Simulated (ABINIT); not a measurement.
Records of electronic-structure calculations.

```xyz
5
Lattice="4.467 0.000 0.000 0.000 4.467 0.000 0.000 0.000 4.467" Properties=species:S:1:pos:R:3 pbc="T T T" subject="CsCaH3 (Pm-3m): Raman and infrared activity" method="DFT LDA, scalar-relativistic, plane waves, PseudoDojo norm-conserving pseudopotentials" program="ABINIT 10.8.3" settings_of_one_run="cutoff 31 Ha, 4×4×4 k-mesh, nonlocal form Legendre, fixed occupations, q point (0, 0, 0), field response on, Raman on, tolvrs 1.00e-10" notes="The structure was built from a prototype and need not be the compound’s stable phase. The program’s warnings: input ival=0 not equal disk file ival=11
. These are harmonic frequencies at zero temperature: anharmonic shifts and linewidths and thermal expansion are left out. Spin-orbit coupling is left out, which can matter for the heavy elements here." space_group_after_relaxation="Pm-3m" volume_per_atom="17.8 Å³" highest_optical_zone_centre_mode_no_lo_to_term="1110 cm⁻¹" lowest_optical_zone_centre_mode="117.4 cm⁻¹" highest_mode_moved_by_the_lo_to_term="1195 cm⁻¹" mean_high_frequency_dielectric_constant="3.85" largest_born_charge_in_size_third_of_the_trace="1.93 e" mean_static_dielectric_constant="9.78" imaginary_optical_modes_at_the_zone_centre_no_q_mesh_in_this_session="none"
Cs    0.000    0.000    0.000
Ca    2.234    2.234    2.234
H     2.234    2.234    0.000
H     2.234    0.000    2.234
H     0.000    2.234    2.234
```

Wall times in the study that this comes from, which may hold more runs than are used here (ABINIT, LDA, CsCaH3, 5 atoms, k-mesh 4×4×4), on shared hosts:

| run | cutoff | hardware | runs | wall time |
| --- | --- | --- | --- | --- |
| single point | 31 Ha | 4 MPI ranks of Arm Neoverse V2 | 2 | 5.6 to 13 s each |
| relax cell and atoms | 32 Ha | 4 MPI ranks of Arm Neoverse V2 | 1 | 68 s |
| relax cell and atoms | 39 Ha | 4 MPI ranks of Arm Neoverse V2 | 1 | 38 s |
| non-self-consistent bands | 31 Ha | 4 MPI ranks of Arm Neoverse V2 | 1 | 14 s |
| zone-centre linear response | 31 Ha | 4 MPI ranks of Arm Neoverse V2 | 1 | 3.5 min |
| zone-centre analysis | 31 Ha | 1 thread of Arm Neoverse V2 | 1 | 1.3 s |

Each time is that of one step. Some steps read the files of earlier runs, which need not all be listed here.

[Host names and launcher messages were left out of these logs when they were recorded.]

[Logs are printed without paths, hosts, clocks, repeated set-up lines and the standing remarks that a program may print on its own settings, such as how far it seeks lower states.]

[Hosts, paths, dates, database ids (printed as entryN), source tags and the programs' standing remarks are cut or masked in the printed files.]
